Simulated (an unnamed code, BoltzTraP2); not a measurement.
# Sr2TeSe (invented, started as CuAu-ordered zincblende): band edges, effective masses and transport

Wanted: the gap, valleys, effective masses and constant-relaxation-time transport of Sr2TeSe (invented, started as CuAu-ordered zincblende).

Method: DFT PBEsol, scalar-relativistic, plane waves, PAW, in the unnamed code.

## 1. Starting point

The structure is tetragonal, space group P-4m2 (No. 115). Conventional cell: a = 5.275 Å, b = 5.275 Å, c = 7.459 Å, α = 90.00°, β = 90.00°, γ = 90.00°. Nearest to Se lie 4 Sr at 3.23 Å. Te has 4 Sr at 3.23 Å nearest. Nearest to Sr lie 2 Se at 3.23 Å and 2 Te at 3.23 Å. Farther neighbours and most contacts between anions are not listed.

## 2. A first look on a coarse mesh

A cheap first run: it tells metal from semiconductor and sets the mesh and the occupations of what follows.

Contents of input.yaml:

```yaml
crystal:
  lattice:
    - [5.27457, 0.0, 0.0]
    - [0.0, 5.27457, 0.0]
    - [0.0, 0.0, 7.45937]
  atoms:
    - { symbol: Se, position: [0.0, 0.0, 0.0] }
    - { symbol: Te, position: [0.5, 0.5, 0.5] }
    - { symbol: Sr, position: [0.0, 0.5, 0.25] }
    - { symbol: Sr, position: [0.5, 0.0, 0.75] }
kpoints:
  mp_grid: { grid: [4, 4, 4] }
hamiltonian:
  xc: pbesol
scf:
  occupations: { method: gaussian, width: 0.1 }
output:
  forces: true
  stress: true
  eigenvalues: true
```

Started as:

```
$ dft run input.yaml --threads 2 --pin off --max-ram 5120MiB --backend cpu --events-out ev --progress --plain --runs-dir out
```

Numbers of over 12 decimals in the logs are rounded to 6 here.

Log:

```text
Engine: dft, aarch64-unknown-linux-gnu
Pseudopotentials: kind: paw
Pseudopotential: Se, paw, valence charge 16, recommended cutoff 420 eV (normal), Se.paw
Pseudopotential: Te, paw, valence charge 16, recommended cutoff 420 eV (normal), Te.paw
Pseudopotential: Sr, paw, valence charge 10, recommended cutoff 420 eV (normal), Sr.paw
Functional definition: PBEsol
  exchange = pbesol_x
  correlation = pbesol_c
Crystal: 4 atoms, lattice volume = 207.528 Å³
Basis set: ecut = 420 eV, 4129 PW (Γ), exchange–correlation on 72×72×100 points (8 copies of the dense FFT grid, shifted against one another)
Bands: 32, of which v1, the nominal top of the filled ones, is band 26 counted from 1 (25 counted from 0)
Symmetry: 8 space group operations
Space group: P-4m2 (ITA 115), of the structure as read, at distance tolerance 5.9e-5 Å
k-points: 18 of 64 (time reversal used)
Non-local potential: Se, projectors of the file, l = 0: 2, l = 1: 2, l = 2: 3, l = 3: 1
Non-local potential: Te, projectors of the file, l = 0: 2, l = 1: 2, l = 2: 2, l = 3: 2
Non-local potential: Sr, projectors of the file, l = 0: 3, l = 1: 2, l = 2: 2
PAW form: soft (Blöchl's): semilocal exchange-correlation on the pseudo side does not see the compensation charge
PAW frozen core: Se, regenerated for the run's functional, and the local potential with it (the file was generated under x = pbe(κ = 0.804, μ = 0.219515), c = pbe(β = 0.066725))
PAW frozen core: Te, regenerated for the run's functional, and the local potential with it (the file was generated under x = pbe(κ = 0.804, μ = 0.219515), c = pbe(β = 0.066725))
PAW frozen core: Sr, regenerated for the run's functional, and the local potential with it (the file was generated under x = pbe(κ = 0.804, μ = 0.219515), c = pbe(β = 0.066725))
PAW one-centre angular grid: Se, 590 points (default); XC on 64 Gauss nodes
PAW one-centre angular grid: Te, 590 points (default); XC on 64 Gauss nodes
PAW one-centre angular grid: Sr, 110 points (default); XC on 64 Gauss nodes
Initial density: superposition of atomic densities (neutral atoms: chi_scale 0, normalization atom), corrected by the library's trained network
Initial wavefunctions: pseudopotential atomic-orbital guess
Functional: x = pbesol(κ = 0.804, μ = 0.123457), c = pbesol(β = 0.046)
SCF iter   1: F=—  HF=-19316.018029 eV  |F-HF|=—  |Δ(HF+E_count)|=         —  Δρ=1.48e-3  dr2=4.28e-3  ethr=1.77e-3  ⟨swp⟩=11.6  Hψ=3192  notcnv=0
preconditioner: auto → Resta (q_TF=auto, 2.166 Å⁻¹)  ε∞=3.2  [insulator: Δε(μ)=2.283 eV  Ē_g=7.026 eV  σ=0.100 eV  W_gap=1.00  n_scr=36 (ndim 8)  ℏωp=10.3 eV  f_vac=0.223  D(μ)=0.00/eV (n_scr^D=0)  ε∞_Penn≈3.2]
SCF iter   2: F=—  HF=-19316.020742 eV  |F-HF|=—  |Δ(HF+E_count)|=   2.71e-3  Δρ=7.14e-4  dr2=1.19e-3  ethr=8.23e-6  ⟨swp⟩=3.8  Hψ=1442  notcnv=0
SCF iter   3: F=—  HF=-19316.022193 eV  |F-HF|=—  |Δ(HF+E_count)|=   1.45e-3  Δρ=1.79e-4  dr2=1.60e-4  ethr=2.29e-6  ⟨swp⟩=2.9  Hψ=935  notcnv=0
automatic band count: iteration 3 solves 31 bands in place of 32: the levels show a gap, and the empty bands left out lie too high to hold charge; the band table lists the bands solved (type scf.n_extra_bands for more)
SCF iter   4: F=—  HF=-19316.022524 eV  |F-HF|=—  |Δ(HF+E_count)|=   3.30e-4  Δρ=5.96e-5  dr2=1.96e-5  ethr=3.08e-7  ⟨swp⟩=2.0  Hψ=659  notcnv=0
SCF iter   5: F=—  HF=-19316.022524 eV  |F-HF|=—  |Δ(HF+E_count)|=   3.44e-7  Δρ=2.55e-5  dr2=1.98e-6  ethr=3.76e-8  ⟨swp⟩=2.0  Hψ=1013  notcnv=0
SCF iter   6: F=—  HF=-19316.022525 eV  |F-HF|=—  |Δ(HF+E_count)|=   1.27e-6  Δρ=9.03e-6  dr2=4.69e-7  ethr=3.81e-9  ⟨swp⟩=2.0  Hψ=1013  notcnv=0
SCF iter   7: F=-19316.022526 eV  HF=-19316.022525 eV  |F-HF|=6.92e-8  |Δ(HF+E_count)|=   2.81e-7  Δρ=3.50e-6  dr2=5.51e-8  ethr=1.92e-10  ⟨swp⟩=9.2  Hψ=2940  notcnv=0
SCF 1 converged in 7 iterations: F = -19316.022526 eV  dr2 = 5.51e-8
  greatest PAW one-centre occupation: 1.000 electrons in one spin orbital (limit 2), on the Se atom at site 0 (counted from 0), in its partial waves of l = 2
SCF converged after 7 iterations
Free energy (F): -19316.022526 eV
Harris-Foulkes:  -19316.022525 eV  (|F-HF|=6.92e-8)
Internal energy: -19316.022526 eV  (E = F + TS)
E sigma→0 (E₀):  -19316.022526 eV
Fermi energy:    3.389629 eV
--- Per-component energies (eV) ---
  E_band       = -1051.467367
  E_kinetic    = 784.327991
  E_local      = -6731.281507  (includes V_loc(G=0)·N_el)
  E_nonlocal   = -493.853294
  E_hartree    = 3079.231875
  E_xc         = -567.628934
  E_vxc        = -522.084397  (∫ρ·V_xc dr)
  E_paw        = -11742.251484  (= ΣΔE_a)
  E_vpaw       = -247.043567  (= ΣTr[D̂ρ^β])
  E_aug_tail   = -0.000743  (compensation charges beyond the density's cutoff)
  E_ewald      = -3646.218390
  E_core_change = 1.651960  (= ΣΔE_core)
  E_smearing   = -0.000000  (= −TS)
  E_closure    = 0.000000  (closes the sum)
  Σ components = -19316.022526   (vs F -19316.022526, Δ=0.00e0)
--- Forces (eV/Å), atoms counted from 1 ---
  atom   1  Se     0.00000000     0.00000000     0.00000000
  atom   2  Te     0.00000000     0.00000000     0.00000000
  atom   3  Sr     0.00000000     0.00000000    -0.65756252
  atom   4  Sr     0.00000000     0.00000000     0.65756252
  max |Σ_I F_I| component: 3.22e-17 eV/Å
--- Stress (GPa, compression-positive) ---
       -2.644259       0.000000       0.000000
        0.000000      -2.644259       0.000000
        0.000000       0.000000      -2.650397
  P = ⅓ Tr σ = -2.6463 GPa (-26.463 kbar)
--- Band table (eV; the first three rows and the last of 18) ---
  k-point 0: bands = [... 22 lower, 1.9806, 2.0538, 2.2053, 2.2053, 4.5407, 5.3660, 6.4591, 7.1212, ... 1 higher]
  k-point 1: bands = [... 22 lower, 1.9859, 1.9859, 2.1927, 2.1927, 5.0329, 5.5135, 6.6611, 6.9147, ... 1 higher]
  k-point 2: bands = [... 22 lower, 1.9921, 1.9921, 2.1792, 2.1792, 5.7162, 5.9023, 6.4422, 6.5660, ... 1 higher]
  k-point 17: bands = [... 22 lower, 1.7951, 1.7951, 2.0453, 2.2138, 5.4138, 5.6578, 6.6076, 6.6076, ... 1 higher]
```

The job ended after 4.6 s (2 threads of Arm Neoverse V2, shared host; peak memory 0.43 GiB).

In the SCF lines HF is the Harris–Foulkes energy and dr2 the Hartree energy of the density residual, in eV; the loop may stop once dr2 is under the threshold and the program's other checks hold. Hψ counts applications of the Hamiltonian.

A gap read on the k-mesh alone can miss the band edges.

Numbers from this step:

```yaml
free_energy: -19316.0225 eV
pressure: -2.646 GPa
energy_per_atom: -4829.0056 eV
volume_per_atom: 51.88 Å³
vbm_k: -0.5, -0.5, 0
cbm_k: 0, 0, 0
gap_on_the_ground_state_mesh: 2.303 eV
direct_gap_on_the_ground_state_mesh: 2.335 eV
```

Force by atom:

| atom | x (eV/Å) | y (eV/Å) | z (eV/Å) | size |
| --- | --- | --- | --- | --- |
| Se1 | 0.000 | 0.000 | 0.000 | 0.000 |
| Te2 | 0.000 | 0.000 | 0.000 | 0.000 |
| Sr3 | 0.000 | 0.000 | -0.658 | 0.658 |
| Sr4 | 0.000 | 0.000 | 0.658 | 0.658 |

The cell starts stretched (-2.6 GPa), and the mesh shows a gap of 2.30 eV.

## 3. Rough relaxation

The start is far from rest, so a rough relaxation on the coarse mesh comes first.

Changes to input.yaml since step 2:

```diff
@@ -20 +20,6 @@
   eigenvalues: true
+relax:
+  adjacent_minimum: "off"
+  f_tol: 0.05
+  max_steps: 80
+  cell: { stress_tol: 0.5 }
```

Log:

```text
[...]
Crystal: 4 atoms, lattice volume = 207.528 Å³
Basis set: ecut = 420 eV, 4129 PW (Γ), exchange–correlation on 72×72×100 points (8 copies of the dense FFT grid, shifted against one another)
Bands: 32, of which v1, the nominal top of the filled ones, is band 26 counted from 1 (25 counted from 0)
Symmetry: 8 space group operations
[...]
k-points: 18 of 64 (time reversal used)
[...]
SCF iter   1: F=—  HF=-19316.018029 eV  |F-HF|=—  |Δ(HF+E_count)|=         —  Δρ=1.48e-3  dr2=4.28e-3  ethr=1.77e-3  ⟨swp⟩=11.6  Hψ=3192  notcnv=0
[...]
SCF iter   7: F=-19316.022526 eV  HF=-19316.022525 eV  |F-HF|=6.96e-8  |Δ(HF+E_count)|=   2.72e-7  Δρ=3.47e-6  dr2=5.43e-8  ethr=1.92e-10  ⟨swp⟩=10.7  Hψ=3071  notcnv=0
SCF 1 converged in 7 iterations: F = -19316.022526 eV  dr2 = 5.43e-8
[...]
relax step   1: F+E_penalty+E_count = -19316.02252557 eV  Δ(F+E_penalty+E_count) = +0.000e0 eV  max|allowed force component| = 6.576e-1 eV/Å  Δτ_max = 0.0000 Å  P = -2.646 GPa  Ω = 207.528 Å³  (7 SCF iters, dr2 threshold 1.00e-7 eV, accepted)
Crystal: 4 atoms, lattice volume = 186.559 Å³
Basis set: ecut = 420 eV, 3609 PW (Γ), exchange–correlation on 72×72×100 points (8 copies of the dense FFT grid, shifted against one another)
[...]
iter 1 solved again at ethr=2.37e-4 eV; its pass at ethr=3.10e-3 eV (dr2=1.23e-1 eV) is discarded
[...]
SCF iter   8: F=-19316.376206 eV  HF=-19316.376206 eV  |F-HF|=4.02e-8  |Δ(HF+E_count)|=   8.46e-7  Δρ=5.99e-6  dr2=9.85e-8  ethr=7.69e-10  ⟨swp⟩=9.2  Hψ=2893  notcnv=0
SCF 2 converged in 8 iterations: F = -19316.376206 eV  dr2 = 9.85e-8
relax step   2: F+E_penalty+E_count = -19316.37620578 eV  Δ(F+E_penalty+E_count) = -3.537e-1 eV  max|allowed force component| = 1.977e-1 eV/Å  Δτ_max = 0.1950 Å  P = -0.991 GPa  Ω = 186.559 Å³  energy of the carried Pulay correction = +8.350e-4 eV  (8 SCF iters, dr2 threshold 4.00e-7 eV, accepted)
Crystal: 4 atoms, lattice volume = 176.660 Å³
Basis set: ecut = 420 eV, 3483 PW (Γ), exchange–correlation on 72×72×100 points (8 copies of the dense FFT grid, shifted against one another)
[...]
SCF iter   7: F=-19316.404241 eV  HF=-19316.404241 eV  |F-HF|=1.38e-7  |Δ(HF+E_count)|=   7.19e-7  Δρ=4.52e-6  dr2=6.92e-8  ethr=7.69e-10  ⟨swp⟩=8.6  Hψ=2750  notcnv=0
SCF 3 converged in 7 iterations: F = -19316.404241 eV  dr2 = 6.92e-8
relax step   3: F+E_penalty+E_count = -19316.40424111 eV  Δ(F+E_penalty+E_count) = -2.804e-2 eV  max|allowed force component| = 3.040e-2 eV/Å  Δτ_max = 0.0386 Å  P = +0.380 GPa  Ω = 176.660 Å³  energy of the carried Pulay correction = +1.286e-3 eV  (7 SCF iters, dr2 threshold 4.00e-7 eV, accepted)
Basis set: ecut = 420 eV, 3483 PW (Γ), exchange–correlation on 72×72×96 points (8 copies of the dense FFT grid, shifted against one another)
[...]
SCF iter   5: F=-19316.403229 eV  HF=-19316.403229 eV  |F-HF|=1.42e-9  |Δ(HF+E_count)|=   5.86e-9  Δρ=4.16e-7  dr2=7.98e-10  ethr=7.69e-12  ⟨swp⟩=6.9  Hψ=2419  notcnv=0
SCF 4 converged in 5 iterations: F = -19316.403229 eV  dr2 = 7.98e-10
relax step   4: F+E_penalty+E_count = -19316.40322866 eV  Δ(F+E_penalty+E_count) = +1.012e-3 eV  max|allowed force component| = 3.027e-2 eV/Å  Δτ_max = 0.0000 Å  P = +0.375 GPa  Ω = 176.660 Å³  stress off target by 3.81e-1 GPa  SCF on the basis re-selected at this cell (its energy is not comparable with the rows above)  (5 SCF iters)
basis re-selected at this cell: Δ(F+E_penalty+E_count) = +1.012e-3 eV, ΔP = -0.004 GPa vs the last step (what re-selecting the basis moved, of the pressure what is left beyond the Pulay correction that the steps carried, after the strain that the cell walked since its last selection, with what the two solves' SCF thresholds leave and, on support functions, any second-order correction that the steps lacked; it is no measure of the basis error at this ecutwfc). The dense FFT grid was sized anew with the basis: this SCF ran on 36×36×48 points, the steps before it on 36×36×50, so part of this shift can come from that change (see relax.cell in the input reference). [rest of the remark cut]
SCF converged after 5 iterations
Free energy (F): -19316.403229 eV
[...]
Internal energy: -19316.403229 eV  (E = F + TS)
E sigma→0 (E₀):  -19316.403229 eV
Fermi energy:    4.653275 eV
[...]
--- Forces (eV/Å), atoms counted from 1 ---
  atom   1  Se    -0.00000000    -0.00000000    -0.00000000
  atom   2  Te     0.00000000     0.00000000     0.00000000
  atom   3  Sr     0.00000000     0.00000000    -0.03026580
  atom   4  Sr     0.00000000     0.00000000     0.03026580
  max |Σ_I F_I| component: 4.30e-16 eV/Å
--- Stress (GPa, compression-positive) ---
        0.380885       0.000000      -0.000000
        0.000000       0.380885       0.000000
       -0.000000       0.000000       0.364721
  P = ⅓ Tr σ = 0.3755 GPa (3.755 kbar)
--- Band table (eV; the first three rows and the last of 18) ---
  k-point 0: bands = [... 22 lower, 2.8461, 3.0156, 3.4479, 3.4479, 5.8188, 6.5988, 7.8201, 8.4704, ... 2 higher]
  k-point 1: bands = [... 22 lower, 2.8545, 2.8545, 3.4250, 3.4250, 6.3552, 6.8027, 8.1446, 8.1921, ... 2 higher]
  k-point 2: bands = [... 22 lower, 2.8635, 2.8635, 3.4017, 3.4017, 7.0290, 7.1594, 8.0448, 8.0762, ... 2 higher]
  k-point 17: bands = [... 22 lower, 2.7785, 2.7785, 3.1868, 3.2845, 6.5029, 6.7850, 7.8828, 7.8828, ... 2 higher]
--- Relaxed structure (3 steps of the walk, 3 accepted, 1 SCFs on fresh bases) ---
  F+E_penalty+E_count = -19316.40322866 eV   max|allowed force component| = 3.027e-2 eV/Å   (the final SCF, on the basis selected at the relaxed cell)
  cell:  # Å, volume = 176.6603 Å³
    - [5.002420, 0.0, 0]
    - [0.0, 5.002420, 0.0]
    - [0, 0.0, 7.059580]
  atoms:
    - { symbol: Se, position: [0, 0.0, 2.325562984510498e-18] }
    - { symbol: Te, position: [0.5, 0.5, 0.5] }
    - { symbol: Sr, position: [0, 0.5, 0.229026] }
    - { symbol: Sr, position: [0.5, 0.0, 0.770974] }
```

It took 20 s on 2 threads; peak memory 0.46 GiB; 40 s of CPU time.

The steps of the relaxation:

| step | energy less that of the first step (eV) | largest force component (eV/Å) | pressure (GPa) | volume (Å³) |
| --- | --- | --- | --- | --- |
| 1 | 0.0000 | 0.6576 | -2.65 | 207.53 |
| 2 | -0.3537 | 0.1977 | -0.99 | 186.56 |
| 3 | -0.3817 | 0.0304 | 0.38 | 176.66 |
| 4* | -0.3807 | 0.0303 | 0.38 | 176.66 |

Relaxation steps marked * repeat the geometry before them on a plane-wave basis chosen anew for their cell, so energy and pressure can jump there.

Forces are held to the 8 operations that the run works with; a distortion that breaks them can't arise in this run.

| conventional cell, symmetrised | before | after | change |
| --- | --- | --- | --- |
| a (Å) | 5.275 | 5.002 | -5.2 % |
| b (Å) | 5.275 | 5.002 | -5.2 % |
| c (Å) | 7.459 | 7.060 | -5.4 % |
| volume (Å³/atom) | 51.88 | 44.17 | -14.9 % |

The atoms that moved most (Å, as changes of fractional coordinates times the final cell):

| atom | dx | dy | dz | length |
| --- | --- | --- | --- | --- |
| Sr4 | 0.000 | 0.000 | 0.148 | 0.148 |
| Sr3 | 0.000 | 0.000 | -0.148 | 0.148 |

Numbers from this step:

```
free energy                         : -19316.4032 eV
pressure                            : 0.3755 GPa
energy per atom                     : -4829.1008 eV
volume per atom                     : 44.17 Å³
VBM k                               : 0, -0.5, 0
gap on the ground-state mesh        : 2.334 eV
direct gap on the ground-state mesh : 2.371 eV
```

The relaxation ends with a largest force component of 0.030 eV/Å and a pressure of 0.38 GPa.

## 4. Relaxation

Band edges move by tens of meV for each per cent of volume, so cell and ions are relaxed before anything is read from the bands.

Contents of input.yaml:

```yaml
crystal:
  lattice:
    - [5.0024195635, 0.0, 0.0]
    - [0.0, 5.0024195635, 0.0]
    - [0.0, 0.0, 7.0595799043]
  atoms:
    - { symbol: Se, position: [0.0, 0.0, 0.0] }
    - { symbol: Te, position: [0.5, 0.5, 0.5] }
    - { symbol: Sr, position: [0.0, 0.5, 0.2290264037] }
    - { symbol: Sr, position: [0.5, 0.0, 0.7709735963] }
kpoints:
  mp_grid: { grid: [6, 6, 4] }
hamiltonian:
  xc: pbesol
scf:
  occupations: { method: gaussian, width: 0.02 }
output:
  forces: true
  stress: true
  eigenvalues: true
relax:
  adjacent_minimum: "off"
  f_tol: 0.005
  max_steps: 80
  cell: { stress_tol: 0.05 }
```

Log:

```text
[...]
Crystal: 4 atoms, lattice volume = 176.660 Å³
Basis set: ecut = 420 eV, 3483 PW (Γ), exchange–correlation on 72×72×96 points (8 copies of the dense FFT grid, shifted against one another)
Bands: 32, of which v1, the nominal top of the filled ones, is band 26 counted from 1 (25 counted from 0)
Symmetry: 8 space group operations
[...]
k-points: 30 of 144 (time reversal used)
[...]
--- Relaxed structure (4 steps of the walk, 4 accepted, 1 SCFs on fresh bases) ---
[...]
cell:  # Å, volume = 179.1142 Å³
    - [5.027935, 0.0, 0]
    - [0.0, 5.027935, 0.0]
    - [0, 0.0, 7.085178]
  atoms:
    - { symbol: Se, position: [0, 0.0, 0] }
    - { symbol: Te, position: [0.500000, 0.500000, 0.500000] }
    - { symbol: Sr, position: [0, 0.500000, 0.228397] }
    - { symbol: Sr, position: [0.500000, 0.0, 0.771603] }
[key lines of the parts left out:]
SCF converged after 8 iterations
Free energy (F): -19316.407105 eV
Fermi energy:    4.536493 eV
P = ⅓ Tr σ = -0.0004 GPa (-0.004 kbar)
```

Run time: 37 s. Hardware: 2 threads; peak memory 0.49 GiB; 73 s of CPU time.

Relaxation path:

| step | energy less that of the first step (eV) | largest force component (eV/Å) | pressure (GPa) | volume (Å³) |
| --- | --- | --- | --- | --- |
| 1 | 0.0000 | 0.0313 | 0.37 | 176.66 |
| 2 | -0.0026 | 0.0321 | -0.04 | 179.37 |
| 3 | -0.0028 | 0.0188 | -0.02 | 179.28 |
| 4 | -0.0029 | 0.0005 | 0.00 | 179.11 |
| 5* | -0.0030 | 0.0006 | 0.00 | 179.11 |

Relaxation steps marked * repeat the geometry before them on a plane-wave basis chosen anew for their cell, so energy and pressure can jump there.

The run keeps the 8 symmetry operations that it works with, so distortions that break them were not tested.

| conventional cell, symmetrised | before | after | change |
| --- | --- | --- | --- |
| a (Å) | 5.002 | 5.028 | +0.5 % |
| b (Å) | 5.002 | 5.028 | +0.5 % |
| c (Å) | 7.060 | 7.085 | +0.4 % |
| volume (Å³/atom) | 44.17 | 44.78 | +1.4 % |

Final coordinates:

```xyz
4
Lattice="5.0279 0.0000 0.0000 0.0000 5.0279 0.0000 0.0000 0.0000 7.0852" Properties=species:S:1:pos:R:3 pbc="T T T"
Se    0.0000    0.0000    0.0000
Te    2.5140    2.5140    3.5426
Sr    0.0000    2.5140    1.6182
Sr    2.5140    0.0000    5.4669
```

Numbers from this step:

```yaml
free_energy: -19316.4071 eV
pressure: -4.21e-4 GPa
energy_per_atom: -4829.1018 eV
volume_per_atom: 44.78 Å³
gap_on_the_ground_state_mesh: 2.295 eV
direct_gap_on_the_ground_state_mesh: 2.335 eV
```

The relaxation ends with a largest force component of 5.6e-4 eV/Å and a pressure of 0.00 GPa.

[end of part 1 of 3]

[Launcher and loader lines and one remark on files are left out of these logs.]

[Logs are printed without paths, hosts, clocks, repeated set-up lines and the standing remarks that a program may print on its own settings, such as how far it seeks lower states.]

[Hosts, paths, dates, database ids (printed as entryN), source tags and the programs' standing remarks are cut or masked in the printed files.]
